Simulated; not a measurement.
# I(V) of Zn(0001) / 4.5 Å vacuum / Pt(111), part 2 of 2

How does Zn(0001) / 4.5 Å vacuum / Pt(111) conduct as the bias rises, and where does the voltage fall?

unnamed code; plane-wave DFT, PBE, PAW files; density and current solved under bias between two reservoirs (Landauer), atoms on ideal sites; PAW set soft_1 (the session's first sound run).

So far. Step 2 (Under bias): The biased cycles converged, and the potential of a lead differs from one period to the next by at most 60 meV, more than the few hundredths of an eV wanted.

## (4) The same junction, with changed settings

The run is repeated with changed settings as a check of sensitivity.

This step: plane-wave DFT, PBE, PAW files; density and current solved under bias between two reservoirs (Landauer), atoms on ideal sites; changed: output.current_voltage.fermi_cutoff = 24, output.current_voltage.de = 0.035; PAW set soft_1.

File input.yaml:

```yaml
crystal:
  lattice:
    - [2.6648, 0.0, 0.0]
    - [-1.3324, 2.307784496, 0.0]
    - [0.0, 0.0, 62.8289629446]
  atoms:
    - { symbol: Zn, position: [0.3333333333, 0.6666666667, 0.1114135849] }
    - { symbol: Zn, position: [0.6666666667, 0.3333333333, 0.1507799836] }
    - { symbol: Zn, position: [0.3333333333, 0.6666666667, 0.1901463822] }
    - { symbol: Zn, position: [0.6666666667, 0.3333333333, 0.2295127808] }
    - { symbol: Zn, position: [0.3333333333, 0.6666666667, 0.2688791794] }
    - { symbol: Zn, position: [0.6666666667, 0.3333333333, 0.308245578] }
    - { symbol: Zn, position: [0.3333333333, 0.6666666667, 0.3476119766] }
    - { symbol: Zn, position: [0.6666666667, 0.3333333333, 0.3869783753] }
    - { symbol: Zn, position: [0.3333333333, 0.6666666667, 0.4263447739] }
    - { symbol: Zn, position: [0.6666666667, 0.3333333333, 0.4657111725] }
    - { symbol: Pt, position: [0.6666666667, 0.3333333333, 0.5373341914] }
    - { symbol: Pt, position: [0.0, 0.0, 0.5763622162] }
    - { symbol: Pt, position: [0.3333333333, 0.6666666667, 0.6153902411] }
    - { symbol: Pt, position: [0.6666666667, 0.3333333333, 0.6544182659] }
    - { symbol: Pt, position: [0.0, 0.0, 0.6934462908] }
    - { symbol: Pt, position: [0.3333333333, 0.6666666667, 0.7324743157] }
    - { symbol: Pt, position: [0.6666666667, 0.3333333333, 0.7715023405] }
    - { symbol: Pt, position: [0.0, 0.0, 0.8105303654] }
    - { symbol: Pt, position: [0.3333333333, 0.6666666667, 0.8495583902] }
    - { symbol: Pt, position: [0.6666666667, 0.3333333333, 0.8885864151] }
kpoints:
  mp_grid: { grid: [8, 8, 1] }
hamiltonian:
  xc: pbe
  pseudopotentials: { kind: paw, paw: { folder: soft_1 } }
scf:
  occupations: { method: fermi_dirac, width: 0.1 }
  max_iter: 80
output:
  current_voltage:
    leads: [[4, 6], [14, 15]]
    bias: [0.3, -0.3, 0.6, -0.6]
    kmesh: [18, 18]
    de: 0.035
    electrode_ends: [9, 10]
    fermi_cutoff: 24
  write_potential: true
  write_density: true
  volumetric_format: npy
```

On the command line:

```sh
dft run input.yaml --threads 4 --pin off --max-ram 15360MiB --backend cpu --events-out ev --progress --plain --runs-dir out
```

Numbers of over 12 decimals in the logs are rounded to 6 here.

Log:

```text
[...]
Crystal: 20 atoms, lattice volume = 386.385 Å³
Basis set: ecut = 420 eV, 7703 PW (Γ)
Bands: 180, of which v1, the nominal top of the filled ones, is band 150 counted from 1 (149 counted from 0)
Symmetry: 6 space group operations
[...]
k-points: 10 of 64 (time reversal used)
[...]
SCF iter   1: F=—  HF=-158439.745446 eV  |F-HF|=—  |Δ(HF+E_count)|=         —  Δρ=6.30e-2  dr2=7.09e1  ethr=3.10e-3  ⟨swp⟩=8.2  Hψ=8412  notcnv=0  defer=58
[...]
SCF iter  13: F=-158435.228093 eV  HF=-158435.228093 eV  |F-HF|=3.22e-8  |Δ(HF+E_count)|=   8.35e-9  Δρ=1.22e-6  dr2=3.91e-8  ethr=3.33e-11  ⟨swp⟩=14.1  Hψ=8508  notcnv=0
SCF 1 converged in 13 iterations: F = -158435.228093 eV  dr2 = 3.91e-8
[...]
bias +0 V, iteration  1: dr2 2.15e-1 eV, mean Fermi level 12.3114 eV
bias +0 V, iteration  2: dr2 4.84e-3 eV, mean Fermi level 12.3055 eV
bias +0 V, iteration  3: dr2 2.54e-3 eV, mean Fermi level 12.3080 eV
bias +0 V, iteration  4: dr2 3.56e-4 eV, mean Fermi level 12.3069 eV
bias +0 V, iteration  5: dr2 4.37e-5 eV, mean Fermi level 12.3070 eV
bias +0 V, iteration  6: dr2 4.68e-6 eV, mean Fermi level 12.3070 eV
bias +0 V, iteration  7: dr2 5.13e-7 eV, mean Fermi level 12.3071 eV
bias +0 V, iteration  8: dr2 9.53e-8 eV, mean Fermi level 12.3071 eV
bias +0.3 V, iteration  1: dr2 4.61e1 eV, mean Fermi level 12.4152 eV
bias +0.3 V, iteration  2: dr2 1.35e1 eV, mean Fermi level 12.3594 eV
bias +0.3 V, iteration  3: dr2 3.60e-2 eV, mean Fermi level 12.3118 eV
bias +0.3 V, iteration  4: dr2 1.88e-3 eV, mean Fermi level 12.3083 eV
bias +0.3 V, iteration  5: dr2 4.79e-5 eV, mean Fermi level 12.3080 eV
bias +0.3 V, iteration  6: dr2 2.62e-5 eV, mean Fermi level 12.3084 eV
bias +0.3 V, iteration  7: dr2 1.57e-6 eV, mean Fermi level 12.3083 eV
bias +0.3 V, iteration  8: dr2 3.21e-7 eV, mean Fermi level 12.3083 eV
bias +0.3 V, iteration  9: dr2 6.49e-8 eV, mean Fermi level 12.3083 eV
bias -0.3 V, iteration  1: dr2 1.12e-3 eV, mean Fermi level 12.3063 eV
bias -0.3 V, iteration  2: dr2 2.54e-4 eV, mean Fermi level 12.3059 eV
bias -0.3 V, iteration  3: dr2 3.08e-5 eV, mean Fermi level 12.3065 eV
bias -0.3 V, iteration  4: dr2 2.45e-6 eV, mean Fermi level 12.3064 eV
bias -0.3 V, iteration  5: dr2 1.51e-6 eV, mean Fermi level 12.3065 eV
bias -0.3 V, iteration  6: dr2 5.61e-7 eV, mean Fermi level 12.3065 eV
bias -0.3 V, iteration  7: dr2 1.17e-7 eV, mean Fermi level 12.3065 eV
bias -0.3 V, iteration  8: dr2 2.59e-8 eV, mean Fermi level 12.3065 eV
bias +0.6 V, iteration  1: dr2 4.68e-3 eV, mean Fermi level 12.3078 eV
bias +0.6 V, iteration  2: dr2 2.52e-3 eV, mean Fermi level 12.3093 eV
bias +0.6 V, iteration  3: dr2 3.31e-4 eV, mean Fermi level 12.3091 eV
bias +0.6 V, iteration  4: dr2 1.15e-4 eV, mean Fermi level 12.3093 eV
bias +0.6 V, iteration  5: dr2 8.57e-6 eV, mean Fermi level 12.3093 eV
bias +0.6 V, iteration  6: dr2 5.69e-6 eV, mean Fermi level 12.3093 eV
bias +0.6 V, iteration  7: dr2 1.28e-6 eV, mean Fermi level 12.3093 eV
bias +0.6 V, iteration  8: dr2 7.27e-8 eV, mean Fermi level 12.3093 eV
bias -0.6 V, iteration  1: dr2 2.39e-2 eV, mean Fermi level 12.3064 eV
bias -0.6 V, iteration  2: dr2 4.22e-3 eV, mean Fermi level 12.3047 eV
bias -0.6 V, iteration  3: dr2 3.75e-4 eV, mean Fermi level 12.3063 eV
bias -0.6 V, iteration  4: dr2 3.13e-5 eV, mean Fermi level 12.3059 eV
bias -0.6 V, iteration  5: dr2 2.38e-6 eV, mean Fermi level 12.3061 eV
bias -0.6 V, iteration  6: dr2 1.12e-6 eV, mean Fermi level 12.3061 eV
bias -0.6 V, iteration  7: dr2 5.24e-7 eV, mean Fermi level 12.3061 eV
bias -0.6 V, iteration  8: dr2 7.90e-8 eV, mean Fermi level 12.3061 eV
transmission: 141 of 1406 steps passed
transmission: 285 of 1406 steps passed
[...]
transmission: 1406 of 1406 steps passed
[...]
SCF converged after 13 iterations
Free energy (F): -158435.228093 eV
[...]
Internal energy: -158434.598174 eV  (E = F + TS)
E sigma→0 (E₀):  -158434.913134 eV
Entropy (-TS):   -0.629919 eV (-31.496 meV/atom)
Fermi energy:    12.307371 eV
[...]
--- Band table (eV; the first three rows and the last of 10) ---
  k-point 0: bands = [... 146 lower, 11.1374, 11.2769, 11.2769, 11.4596, 11.4596, 11.6717, 11.6717, 11.7866, ... 26 higher]
  k-point 1: bands = [... 146 lower, 10.9166, 10.9653, 11.1638, 11.2245, 11.3490, 11.3839, 11.6214, 11.6469, ... 26 higher]
  k-point 2: bands = [... 146 lower, 10.9524, 11.1037, 11.2825, 11.3618, 11.5012, 11.6537, 11.7530, 11.9943, ... 26 higher]
  k-point 9: bands = [... 146 lower, 12.1970, 12.2145, 12.5792, 12.6044, 13.7207, 13.7476, 14.2472, 14.2833, ... 26 higher]
--- Current–voltage curve ---
[...]
electrodes : end at 29.26 and 33.76 Å
  density    : 202 bands, filled at a thermal energy of 1.000e-1 eV; current at 300 K
[...]
-0.3    -1.5395e-6          -1.5796e-6           -1.5381e-6       4.9827e-9     -0.290          -4.20e-3           58.9   8
[...]
-0.6    -3.2377e-6          -3.3180e-6           -3.2336e-6       1.5120e-9     -0.578          -8.09e-3           60.1   8
  At 0 V the conductance is 4.8914e-6 S, 7.9537e13 S/m².
```

The job ended after 9.3 min (4 threads of Arm Neoverse V1, shared host; peak memory 2 GiB).

This step gave:

```yaml
conductance_at_0_v_per_cell: 0.06313 G₀
```

Cell area 6.150 Å². The current through one cell, I by bias:

```csv
bias (V),"current through one cell, I (μA)"
-0.600,-3.24
-0.300,-1.54
0.000,0
0.300,1.44
0.600,2.72
```

Curves for up to five of the biases; the window between the two Fermi levels is ±V/2. Transmission per spin, zone mean against energy, zero at the mean Fermi level; read off at these points:

```csv
energy (eV),0 V,0.3 V,-0.3 V,0.6 V,-0.6 V
-0.945,-,-,-,0.0538,0.0601
-0.840,-,-,-,0.0572,0.0704
-0.770,-,0.0623,0.0665,0.0616,0.0744
-0.665,-,0.0656,0.0638,0.0641,0.0671
-0.560,0.0621,0.0671,0.0639,0.0618,0.0650
-0.490,0.0666,0.0623,0.0626,0.0638,0.0665
-0.455,0.0659,0.0644,0.0614,0.0657,0.0665
-0.385,0.0633,0.0626,0.0671,0.0552,0.0710
-0.315,0.0674,0.0655,0.0688,0.0546,0.0649
-0.280,0.0608,0.0589,0.0698,0.0550,0.0659
-0.175,0.0676,0.0569,0.0680,0.0551,0.0714
-0.105,0.0583,0.0594,0.0668,0.0558,0.0723
0.000,0.0630,0.0620,0.0634,0.0587,0.0679
0.105,0.0650,0.0641,0.0654,0.0634,0.0719
0.175,0.0663,0.0656,0.0667,0.0626,0.0625
0.280,0.0686,0.0669,0.0683,0.0568,0.0690
0.385,0.0711,0.0674,0.0793,0.0618,0.0741
0.455,0.0713,0.0639,0.0737,0.0639,0.0740
0.525,0.0727,0.0657,0.0769,0.0661,0.0914
0.560,0.0713,0.0666,0.0784,0.0672,0.0799
0.665,-,0.0701,0.0799,0.0704,0.0821
0.770,-,0.0752,0.0843,0.0736,0.0861
0.840,-,-,-,0.0770,0.0849
0.945,-,-,-,0.0839,0.0862
```

The open channels of the leads at 0 V, zone mean by energy, zero at the Fermi level:

```csv
energy (eV),channels left,channels right
-0.630,0.836,1.66
-0.595,0.762,1.66
-0.560,0.781,1.65
-0.525,0.781,1.68
-0.490,0.744,1.77
-0.455,0.744,1.78
-0.420,0.744,1.73
-0.385,0.707,1.69
-0.350,0.688,1.64
-0.315,0.688,1.62
-0.280,0.688,1.60
-0.245,0.707,1.54
-0.210,0.688,1.47
-0.175,0.688,1.31
-0.140,0.651,1.24
-0.105,0.651,1.24
-0.070,0.651,1.27
-0.035,0.651,1.04
0.000,0.651,1.02
0.035,0.688,1.06
0.070,0.688,1.06
0.105,0.651,0.963
0.140,0.633,0.963
0.175,0.645,0.926
0.210,0.645,0.889
0.245,0.645,0.944
0.280,0.707,0.889
0.315,0.707,0.870
0.350,0.707,0.833
0.385,0.762,0.907
0.420,0.725,0.852
0.455,0.762,0.806
0.490,0.762,0.713
0.525,0.707,0.639
0.560,0.707,0.639
0.595,0.744,0.583
0.630,0.781,0.528
```

Hartree potential energy less that at 0 V, planar mean against z:

```csv
z (Å),0.3 V (eV),-0.3 V (eV),0.6 V (eV),-0.6 V (eV)
0.0,-6.2e-4,-0.00318,-0.00194,-0.00667
2.5,0.0690,-0.0721,0.137,-0.145
5.0,0.135,-0.133,0.269,-0.266
7.5,0.151,-0.149,0.301,-0.295
10.0,0.151,-0.151,0.302,-0.299
12.5,0.150,-0.150,0.300,-0.298
15.0,0.149,-0.148,0.298,-0.296
17.5,0.147,-0.144,0.294,-0.287
20.0,0.145,-0.143,0.291,-0.284
22.5,0.144,-0.143,0.291,-0.286
25.0,0.142,-0.141,0.287,-0.281
27.5,0.145,-0.145,0.293,-0.288
30.0,0.135,-0.133,0.272,-0.263
32.5,-0.119,0.109,-0.242,0.208
35.0,-0.140,0.137,-0.281,0.270
37.5,-0.144,0.144,-0.289,0.286
40.0,-0.144,0.144,-0.289,0.287
42.5,-0.144,0.145,-0.290,0.289
45.0,-0.145,0.146,-0.290,0.291
47.5,-0.146,0.147,-0.293,0.294
50.0,-0.147,0.148,-0.295,0.297
52.5,-0.148,0.149,-0.296,0.298
55.0,-0.147,0.149,-0.296,0.298
57.5,-0.141,0.140,-0.281,0.280
60.0,-0.0789,0.0752,-0.157,0.151
62.5,-0.00974,0.00594,-0.0201,0.0116
```

The conductance at 0 V is unchanged within 0.05 %.

## (5) Results

| Property | Result |
| --- | --- |
| conductance at 0 V | 8.0e13 S/m² |
| current density at -0.6 V | -5.27e13 A/m² |
| current density at -0.3 V | -2.50e13 A/m² |
| current density at 0.3 V | 2.34e13 A/m² |
| current density at 0.6 V | 4.43e13 A/m² |
| voltage drop at 0.6 V | 0.582 V |

In words: The junction passes 4.4e13 A/m² at 0.6 V and has a conductance of 8.0e13 S/m² at 0 V. With 0.063 G0 per surface cell the junction lies between tunnelling and contact. 97.1 % of the bias falls between the cuts in the two leads at 0.6 V, the rest at the reservoirs. From 0.3 to 0.6 V in size, I/V changes by a factor of 0.95 on the positive branch (near linear) and 1.1 on the negative one (near linear). At ±0.6 V the current is 1.2 times larger when the upper lead has the higher Fermi level, and the half mesh gives the same sense (1.3). The leads' potential fails to repeat by up to 60 meV, more than the few hundredths of an eV wanted. On every other k-point the current differs by up to 9.3 % (at 0.6 V), a sign, though no proof, that the mesh serves. Spin-orbit coupling is left out, which matters for Pt. Pt(111) is compressed by 3.9 % in plane to fit Zn(0001), at its own atomic volume.

[Logs are printed without paths, hosts, clocks, repeated set-up lines and the standing remarks that a program may print on its own settings, such as how far it seeks lower states.]

[Hosts, paths, dates, database ids (printed as entryN), source tags and the programs' standing remarks are cut or masked in the printed files.]
